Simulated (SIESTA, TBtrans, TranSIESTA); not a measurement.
**Green-function transport: Au(111) with the stacking steps - + -**

A study of how the conductance of Au(111) with the stacking steps - + - changes with the level of theory. The current runs along the third cell vector; the first and last atoms are layers of the leads.

Calculated with SIESTA 5.4.2, TranSIESTA 5.4.2 and TBtrans 5.4.2; PBE, numerical atomic orbitals (DZP), PseudoDojo norm-conserving files converted to PSML; other levels are named step by step, in the first sound run; inputs show where later runs differ.

## Step 1: The structure

The cell holds 16 atoms: 16 Au. Cell: a = 2.949 Å, b = 2.949 Å, c = 38.521 Å, α = 90.0°, β = 90.0°, γ = 60.0°. Regions: left electrode layer, 3 atoms (3 Au); scattering region, 10 atoms (10 Au); right electrode layer, 3 atoms (3 Au). The structure's axis is c.

Structure file:

```cif
data_structure
_symmetry_space_group_name_H-M 'P 1'
_symmetry_Int_Tables_number 1
_cell_length_a 2.9486
_cell_length_b 2.9486
_cell_length_c 38.5208
_cell_angle_alpha 90.000
_cell_angle_beta 90.000
_cell_angle_gamma 60.000
_cell_volume 290.05
loop_
_atom_site_label
_atom_site_type_symbol
_atom_site_fract_x
_atom_site_fract_y
_atom_site_fract_z
_atom_site_occupancy
Au1 Au 0.00000 0.00000 0.03125 1
Au2 Au 0.33333 0.33333 0.09375 1
Au3 Au 0.66667 0.66667 0.15625 1
Au4 Au 0.00000 0.00000 0.21875 1
Au5 Au 0.33333 0.33333 0.28125 1
Au6 Au 0.66667 0.66667 0.34375 1
Au7 Au 0.33333 0.33333 0.40625 1
Au8 Au 0.66667 0.66667 0.46875 1
Au9 Au 0.33333 0.33333 0.53125 1
Au10 Au 0.66667 0.66667 0.59375 1
Au11 Au 0.00000 0.00000 0.65625 1
Au12 Au 0.33333 0.33333 0.71875 1
Au13 Au 0.66667 0.66667 0.78125 1
Au14 Au 0.00000 0.00000 0.84375 1
Au15 Au 0.33333 0.33333 0.90625 1
Au16 Au 0.66667 0.66667 0.96875 1
```

## Step 2: One principal layer of the lead

First the electrode alone: a periodic run of one principal layer, saved for the self-energies. Its Fermi level is the reference for all that follows.

The input, ELEC.fdf:

```
SystemLabel ELEC
NumberOfAtoms 3
NumberOfSpecies 1
%block ChemicalSpeciesLabel
  1 79 Au
%endblock ChemicalSpeciesLabel
LatticeConstant 1.0 Ang
%block LatticeVectors
  2.948635 0.000000 0.000000
  1.474318 2.553593 0.000000
  0.000000 0.000000 7.222652
%endblock LatticeVectors
AtomicCoordinatesFormat Ang
%block AtomicCoordinatesAndAtomicSpecies
  0.000000 0.000000 1.203775 1
  1.474318 0.851198 3.611326 1
  2.948635 1.702395 6.018877 1
%endblock AtomicCoordinatesAndAtomicSpecies
XC.Functional GGA
XC.Authors PBE
PAO.BasisSize DZP
PAO.EnergyShift 0.01 Ry
PAO.SplitNorm 0.15
Mesh.Cutoff 300 Ry
ElectronicTemperature 300 K
Spin non-polarized
MaxSCFIterations 200
SCF.MustConverge true
SCF.DM.Tolerance 0.0001
SCF.H.Tolerance 0.001 eV
SCF.Mixer.Method Pulay
SCF.Mixer.Weight 0.05
SCF.Mixer.History 10
WriteMullikenPop 1
%block kgrid.MonkhorstPack
  10 0 0 0.0
  0 10 0 0.0
  0 0 14 0.0
%endblock kgrid.MonkhorstPack
Diag.ParallelOverK true
TS.HS.Save true
TS.DE.Save true
```

Run with:

```
$ OMP_NUM_THREADS=1 mpirun -n 4 siesta ELEC.fdf > dzp.lead.out
```

The program printed:

```text
[set-up: chosen lines alone; mixer, timer, moment and ruler lines and repeats of a warning are left out throughout]
                           *  WELCOME TO SIESTA  *
reinit: Reading from file ELEC.fdf
reinit: System Label: ELEC
Semicore shell(s) with  8 electrons included in the valence for Au
%block PAO.Basis                 # Define Basis set
# WARNING: This information might be incomplete!
Au                    5                    # Species label, number of l-shells
 n=5   0   1                         # n, l, Nzeta
   2.437
   1.000
 n=6   0   2                         # n, l, Nzeta
   6.130      4.444
   1.000      1.000
 n=5   1   1                         # n, l, Nzeta
   2.867
   1.000
 n=6   1   1                         # n, l, Nzeta
   6.130
   1.000
 n=5   2   2                         # n, l, Nzeta
   4.668      3.122
   1.000      1.000
%endblock PAO.Basis
siesta: System type = bulk
initatomlists: Number of atoms, orbitals, and projectors:      3    57    75
redata: Spin configuration                          = none
redata: Mesh Cutoff                                 =   300.0000 Ry
redata: Max. number of SCF Iter                     =      200
Total number of electrons:    57.000000
siesta: k-grid: Number of k-points = 760
Attempting to read DM from file... Failed...
InitMesh: MESH = 30 x 30 x 80 = 72000
InitMesh: Mesh cutoff (required, used) =   300.000   339.069 Ry
[...]
iscf     Eharris(eV)        E_KS(eV)     FreeEng(eV)     dDmax    Ef(eV) dHmax(eV)
   scf:    1   -12069.544115   -12084.332703   -12084.337711  1.795386  0.643170 12.004225
   scf:    2   -12088.711014   -12086.561812   -12086.566583  0.102107  0.366677 10.622071
   scf:    3   -12097.850610   -12094.424525   -12094.426389  0.656159 -1.478472  0.139268
   scf:    4   -12094.395032   -12094.412785   -12094.414698  0.021450 -1.556364  0.293186
   scf:    5   -12094.431413   -12094.425797   -12094.427629  0.021847 -1.604208  0.020069
   scf:    6   -12094.425604   -12094.425710   -12094.427544  0.001255 -1.597349  0.022590
   scf:    7   -12094.425961   -12094.425860   -12094.427696  0.001782 -1.590698  0.007348
mix: Pulay -- inversion failed, > SVD [rank/size] 3 / 6
   scf:    8   -12094.425867   -12094.425864   -12094.427700  0.000396 -1.591829  0.000375
   scf:    9   -12094.425864   -12094.425864   -12094.427700  0.000023 -1.591833  0.000225
SCF Convergence by DM+H criterion
max |DM_out - DM_in|         :     0.0000228935
max |H_out - H_in|      (eV) :     0.0002246150
SCF cycle converged after 9 iterations
[...]
siesta: E_KS(eV) =           -12094.4259
[...]
Max    0.007491    constrained
[...]
siesta: Final energy (eV):
siesta:  Band Struct. =   -1877.687338
siesta:       Kinetic =    3465.732818
siesta:       Hartree =    2219.929076
siesta:         Edftu =       0.000000
siesta:       Eso     =       0.000000
siesta:    Ext. field =       0.000000
siesta:         Exch. =   -2001.146018
siesta:         Corr. =    -123.742737
siesta:     Bulk bias =       0.000000
siesta:   Exch.-corr. =   -2124.888755
siesta:  Ion-electron =   -8258.581048
siesta:       Ion-ion =   -7396.617955
siesta:       Ekinion =       0.000000
siesta: D3 dispersion =       0.000000
siesta:         Total =  -12094.425864
siesta:         Fermi =      -1.591833
[...]
WARNING: BASIS_ENTHALPY and BASIS_HARRIS_ENTHALPY files are deprecated. They will be removed in future releases.
[...]
Mulliken Atomic Populations:
Atom #   charge [q] valence [e]  Species
     1    -0.000013   19.000013  Au
     2     0.000027   18.999973  Au
     3    -0.000013   19.000013  Au
--------------------
 Total    -0.000000
[...]
Job completed
Job completed
```

Wall time 6 s (4 MPI ranks of Arm Neoverse V2, shared host); peak memory 0.64 GiB.

Numbers from this step:

```
free energy                                    : -12094.4277 eV
Fermi energy                                   : -1.592 eV
orbitals                                       : 57
largest coupling past the next principal layer : 0 eV
```

SIESTA lists orbital radii in bohr. The longest on the lead's atoms, 6.13 bohr, is 3.24 Å, so two such orbitals overlap up to 6.49 Å; the nearest atoms of layers two apart are 9.78 Å apart. The projectors of the pseudopotentials let the Hamiltonian reach a little farther than the overlap.

A principal layer may touch only the next one. The stored Hamiltonian has no element past the next layer.

## Step 3: Self-consistent junction, 0 V, case PBE, DZP

This step: PBE, numerical atomic orbitals (DZP), PseudoDojo norm-conserving files converted to PSML; open system by non-equilibrium Green functions (TranSIESTA 5.4.2).

Now the junction itself. A periodic cycle gives a start, then the density is found from Green functions with open boundaries, summed on a complex contour that starts below the deepest valence shell.

The input, DEV.fdf:

```
SystemLabel DEV
NumberOfAtoms 16
NumberOfSpecies 1
%block ChemicalSpeciesLabel
  1 79 Au
%endblock ChemicalSpeciesLabel
LatticeConstant 1.0 Ang
%block LatticeVectors
  2.948635 0.000000 0.000000
  1.474318 2.553593 0.000000
  0.000000 0.000000 38.520810
%endblock LatticeVectors
AtomicCoordinatesFormat Ang
%block AtomicCoordinatesAndAtomicSpecies
  0.000000 0.000000 1.203775 1
  1.474318 0.851198 3.611326 1
  2.948635 1.702395 6.018877 1
  0.000000 0.000000 8.426427 1
  1.474318 0.851198 10.833978 1
  2.948635 1.702395 13.241528 1
  1.474318 0.851198 15.649079 1
  2.948635 1.702395 18.056630 1
  1.474318 0.851198 20.464180 1
  2.948635 1.702395 22.871731 1
  0.000000 0.000000 25.279282 1
  1.474318 0.851198 27.686832 1
  2.948635 1.702395 30.094383 1
  0.000000 0.000000 32.501933 1
  1.474318 0.851198 34.909484 1
  2.948635 1.702395 37.317035 1
%endblock AtomicCoordinatesAndAtomicSpecies
XC.Functional GGA
XC.Authors PBE
PAO.BasisSize DZP
PAO.EnergyShift 0.01 Ry
PAO.SplitNorm 0.15
Mesh.Cutoff 300 Ry
ElectronicTemperature 300 K
Spin non-polarized
MaxSCFIterations 200
SCF.MustConverge true
SCF.DM.Tolerance 0.002
SCF.H.Tolerance 0.03 eV
TS.SCF.DM.Tolerance 0.0001
TS.SCF.H.Tolerance 2.205e-04 Ry
SCF.Mixer.Method Pulay
SCF.Mixer.Weight 0.05
SCF.Mixer.History 10
WriteMullikenPop 1
%block kgrid.MonkhorstPack
  10 0 0 0.0
  0 10 0 0.0
  0 0 2 0.0
%endblock kgrid.MonkhorstPack
%block TS.Elecs
  Left
  Right
%endblock TS.Elecs
%block TS.Elec.Left
  HS ELEC.TSHS
  DM-init bulk
  chemical-potential Left
  semi-inf-direction -A3
  electrode-position 1
  bulk true
  Eta 0.0001 eV
  Out-of-core true
  tbt.Out-of-core false
%endblock TS.Elec.Left
%block TS.Elec.Right
  HS ELEC.TSHS
  DM-init bulk
  chemical-potential Right
  semi-inf-direction +A3
  electrode-position end -1
  bulk true
  Eta 0.0001 eV
  Out-of-core true
  tbt.Out-of-core false
%endblock TS.Elec.Right
%block TS.ChemPots
  Left
  Right
%endblock TS.ChemPots
%block TS.ChemPot.Left
  mu V/2
  contour.eq
    begin
      C-Left
      T-Left
    end
%endblock TS.ChemPot.Left
%block TS.Contour.C-Left
  part circle
  from -130.0 eV + V/2 to -10 kT + V/2
  points 40
  method g-legendre
%endblock TS.Contour.C-Left
%block TS.Contour.T-Left
  part tail
  from prev to inf
  points 10
  method g-fermi
%endblock TS.Contour.T-Left
%block TS.ChemPot.Right
  mu -V/2
  contour.eq
    begin
      C-Right
      T-Right
    end
%endblock TS.ChemPot.Right
%block TS.Contour.C-Right
  part circle
  from -130.0 eV - V/2 to -10 kT - V/2
  points 40
  method g-legendre
%endblock TS.Contour.C-Right
%block TS.Contour.T-Right
  part tail
  from prev to inf
  points 10
  method g-fermi
%endblock TS.Contour.T-Right
TS.Elecs.Neglect.Principal true
TS.Contours.Eq.Pole 2.5 eV
%block TS.Contours.nEq
  neq
%endblock TS.Contours.nEq
%block TS.Contour.nEq.neq
  part line
  from -|V|/2 - 5 kT to |V|/2 + 5 kT
  delta 0.02 eV
  method mid-rule
%endblock TS.Contour.nEq.neq
Diag.ParallelOverK true
SaveElectrostaticPotential true
DM.UseSaveDM true
SolutionMethod transiesta
TS.Voltage 0 eV
TS.SCF.dQ.Converge false
TS.Contours.nEq.Eta 0.005 eV
```

Run with:

```
$ OMP_NUM_THREADS=1 mpirun -n 4 siesta DEV.fdf > dzp.scf0.out
```

The program printed:

```text
[set-up: chosen lines alone; mixer, timer, moment and ruler lines and repeats of a warning are left out throughout]
                           *  WELCOME TO SIESTA  *
reinit: Reading from file DEV.fdf
reinit: System Label: DEV
Semicore shell(s) with  8 electrons included in the valence for Au
# WARNING: This information might be incomplete!
siesta: System type = bulk
initatomlists: Number of atoms, orbitals, and projectors:     16   304   400
redata: Spin configuration                          = none
redata: Mesh Cutoff                                 =   300.0000 Ry
redata: Max. number of SCF Iter                     =      200
Total number of electrons:   304.000000
siesta: k-grid: Number of k-points = 116
Electrode: Left has very few k-points in the semi-infinite direction, at least 20 is recommended.
ts: Voltage                                         =    0.0000 Volts
ts: Electronic temperature                          =  300.000000 K
ts: Solution method                                 =    BTD
ts:           >> Electrodes <<
ts: >> Left
ts:   Semi-infinite direction for electrode         = negative wrt. E3
ts:   Chemical shift                                =    0.000000 eV
ts:   Electronic temperature                        =  300.000000 K
ts:   Bulk H, S in electrode region                 =    T
ts: >> Right
ts:   Semi-infinite direction for electrode         = positive wrt. E3
ts:   Chemical shift                                =    0.000000 eV
ts:   Electronic temperature                        =  300.000000 K
ts:   Bulk H, S in electrode region                 =    T
ts:            >> Residual contour <<
ts:    Number of poles                              =   16
ts:          >> Equilibrium contour <<
 Left principal cell is perfect!
 Right principal cell is perfect!
Attempting to read DM, EDM from TSDE file... Failed...
Attempting to read DM from file... Failed...
transiesta: Initialization run using siesta
InitMesh: MESH = 30 x 30 x 432 = 388800
InitMesh: Mesh cutoff (required, used) =   300.000   347.599 Ry
[...]
iscf     Eharris(eV)        E_KS(eV)     FreeEng(eV)     dDmax    Ef(eV) dHmax(eV)
   scf:    1   -64367.601638   -64448.667666   -64448.696425  1.839158  0.624910 15.129874
   scf:    2   -64264.191821   -64396.883507   -64396.901521  0.234750  0.583784162.018238
   scf:    3   -64451.663877   -64426.441752   -64426.462209  0.039101  0.442213123.474407
   scf:    4   -64460.424277   -64470.816062   -64470.839469  0.211431 -0.232948 21.005419
   scf:    5   -64386.699377   -64454.318316   -64454.331958  0.712895 -2.982877130.458772
   scf:    6   -64515.954846   -64491.307286   -64491.321993  0.111410 -2.849227 65.196214
   scf:    7   -64504.413743   -64498.695848   -64498.709068  0.040116 -2.792664 40.994775
   scf:    8   -64504.869970   -64502.441785   -64502.454801  0.037254 -2.749343 19.629121
   scf:    9   -64502.381703   -64502.411918   -64502.424925  0.001018 -2.753007 19.926551
   scf:   10   -64502.715019   -64502.566784   -64502.579815  0.003367 -2.764645 18.547646
   scf:   11   -64498.044255   -64502.403307   -64502.417842  0.070379 -2.759744 20.012018
   scf:   12   -64503.653527   -64503.545804   -64503.559437  0.036359 -2.784859  0.855795
   scf:   13   -64503.489728   -64503.527244   -64503.541034  0.011346 -2.826340  1.778508
   scf:   14   -64502.934811   -64503.348811   -64503.362899  0.012473 -2.809132  8.528507
   scf:   15   -64503.572062   -64503.477182   -64503.491128  0.009118 -2.832376  5.052551
   scf:   16   -64503.450812   -64503.464557   -64503.478548  0.002578 -2.841938  5.362386
   scf:   17   -64503.540798   -64503.505562   -64503.519466  0.004610 -2.842851  4.042109
   scf:   18   -64503.573503   -64503.556573   -64503.570264  0.010324 -2.850474  0.820473
   scf:   19   -64503.530782   -64503.551727   -64503.565303  0.006440 -2.858481  1.497397
   scf:   20   -64503.560874   -64503.557576   -64503.571202  0.003230 -2.859224  0.592535
   scf:   21   -64503.558671   -64503.558609   -64503.572271  0.001865 -2.857970  0.027684
SCF Convergence by DM+H criterion
max |DM_out - DM_in|         :     0.0018648319
max |H_out - H_in|      (eV) :     0.0276838984
SCF cycle converged after 21 iterations
[...]
*  WELCOME TO TRANSIESTA  *
[...]
transiesta: Initializing bulk DM in electrodes.
[...]
transiesta: Charge distribution, target =    304.00000
Total charge                  [Q]  :    303.99932
Device                        [D]  :    189.57995
Left                          [E1] :    56.57919
Left                 / device [C1] :     0.42045
Right                         [E2] :    56.57919
Right                / device [C2] :     0.41973
Other                         [O]  :      0.42081
Excess charge                [dQ]  : -6.79327E-04
ts-q:         D        E1        C1        E2        C2         dQ
ts-q:   189.529    56.579     0.424    56.579     0.428 -0.410E-01
[...]
iscf     Eharris(eV)        E_KS(eV)     FreeEng(eV)     dDmax    Ef(eV) dHmax(eV)
ts-scf:    1   -71833.043565   -71833.194631   -71833.194631  0.010912 -2.857970  3.617808
ts-q:   189.952    56.579     0.449    56.579     0.426  0.406E+00
ts-scf:    2   -71826.986359   -71832.933370   -71832.933370  0.066496 -2.857970 21.261499
ts-q:   189.591    56.579     0.422    56.579     0.422  0.139E-01
ts-scf:    3   -71832.185597   -71833.219881   -71833.219881  0.051962 -2.857970  1.909544
ts-q:   189.581    56.579     0.424    56.579     0.422  0.656E-02
ts-scf:    4   -71833.269426   -71833.252479   -71833.252479  0.003997 -2.857970  0.751971
ts-q:   189.581    56.579     0.424    56.579     0.424  0.746E-02
ts-scf:    5   -71833.277235   -71833.265508   -71833.265508  0.002242 -2.857970  0.311409
ts-q:   189.576    56.579     0.423    56.579     0.423  0.983E-03
ts-scf:    6   -71833.211443   -71833.242947   -71833.242947  0.001440 -2.857970  0.103679
ts-q:   189.576    56.579     0.423    56.579     0.423  0.138E-02
ts-scf:    7   -71833.240548   -71833.241496   -71833.241496  0.000195 -2.857970  0.063814
ts-q:   189.578    56.579     0.423    56.579     0.423  0.271E-02
ts-scf:    8   -71833.229682   -71833.234799   -71833.234799  0.000477 -2.857970  0.085018
ts-q:   189.577    56.579     0.423    56.579     0.422  0.148E-02
ts-scf:    9   -71833.226180   -71833.231287   -71833.231287  0.000340 -2.857970  0.012546
ts-q:   189.577    56.579     0.423    56.579     0.422  0.146E-02
ts-scf:   10   -71833.227649   -71833.229482   -71833.229482  0.000202 -2.857970  0.009739
ts-q:   189.578    56.579     0.423    56.579     0.422  0.259E-02
ts-scf:   11   -71833.236642   -71833.232375   -71833.232375  0.000257 -2.857970  0.077835
ts-q:   189.577    56.579     0.423    56.579     0.422  0.164E-02
ts-scf:   12   -71833.228461   -71833.231029   -71833.231029  0.000267 -2.857970  0.002353
ts-q:   189.577    56.579     0.423    56.579     0.422  0.159E-02
ts-scf:   13   -71833.231577   -71833.231334   -71833.231334  0.000033 -2.857970  0.004303
ts-q:   189.577    56.579     0.423    56.579     0.422  0.164E-02
ts-scf:   14   -71833.232274   -71833.231768   -71833.231768  0.000050 -2.857970  0.000932
SCF Convergence by DM+H criterion
max |DM_out - DM_in|         :     0.0000502111
max |H_out - H_in|      (eV) :     0.0009316255
     Q(TS) - Q(dev)          :     0.0016437417
SCF cycle converged after 14 iterations
[...]
siesta: E_KS(eV) =           -64503.6030
[...]
Max    0.038535    constrained
[...]
Max    0.038535    constrained
[...]
transiesta: Charge distribution, target =    304.00000
Total charge                  [Q]  :    304.00164
Device                        [D]  :    189.57736
Left                          [E1] :    56.57919
Left                 / device [C1] :     0.42268
Right                         [E2] :    56.57919
Right                / device [C2] :     0.42241
Other                         [O]  :      0.42081
Excess charge                [dQ]  :  1.64374E-03
[...]
siesta: Final energy (eV):
siesta:  Band Struct. =  -10399.395162
siesta:       Kinetic =   18484.353995
siesta:       Hartree =   11455.055872
siesta:         Edftu =       0.000000
siesta:       Eso     =       0.000000
siesta:    Ext. field =       0.000000
siesta:         Exch. =  -10672.902485
siesta:         Corr. =    -659.958701
siesta:     Bulk bias =       0.000000
siesta:   Exch.-corr. =  -11332.861187
siesta:  Ion-electron =  -43661.971961
siesta:       Ion-ion =  -39448.179720
siesta:       Ekinion =       0.000000
siesta: D3 dispersion =       0.000000
siesta:         Total =  -64503.603001
ts:         E-dN  =       0.000000
ts:     Band Stru =   -6498.366452
ts:       Kinetic =   11559.324397
ts:      Ion-elec =  -44066.571130
ts:         Total =  -71833.231768
siesta:         Fermi =      -2.857970
[...]
WARNING: BASIS_ENTHALPY and BASIS_HARRIS_ENTHALPY files are deprecated. They will be removed in future releases.
[...]
Mulliken Atomic Populations:
Atom #   charge [q] valence [e]  Species
     1    -0.000013   19.000013  Au
     2     0.000002   18.999998  Au
     3    -0.000923   19.000923  Au
     4     0.000396   18.999604  Au
     5     0.006214   18.993786  Au
     6    -0.006231   19.006231  Au
     7    -0.000170   19.000170  Au
     8    -0.000159   19.000159  Au
     9    -0.006234   19.006234  Au
    10     0.006242   18.993758  Au
    11    -0.000199   19.000199  Au
    12    -0.000240   19.000240  Au
    13     0.000472   18.999528  Au
    14    -0.000792   19.000792  Au
    15     0.000005   18.999995  Au
    16    -0.000013   19.000013  Au
--------------------
 Total    -0.001644
[...]
Job completed
Job completed
```

Wall time 1.9 min (4 MPI ranks); peak memory 0.85 GiB.

This step gave:

| Item | Value |
| --- | --- |
| orbitals | 304 |
| excess charge of the open region | 0.00164 e |

The open region is not held to a fixed charge; it ends 0.0016 electron over neutrality, which is small.

[end of part 1 of 4]

[Logs are printed without paths, hosts, clocks, repeated set-up lines and the standing remarks that a program may print on its own settings, such as how far it seeks lower states.]

[Hosts, paths, dates, database ids (printed as entryN), source tags and the programs' standing remarks are cut or masked in the printed files.]

[The hand estimate by Mott's formula is printed only where it lies within 25 % of the full integral.]
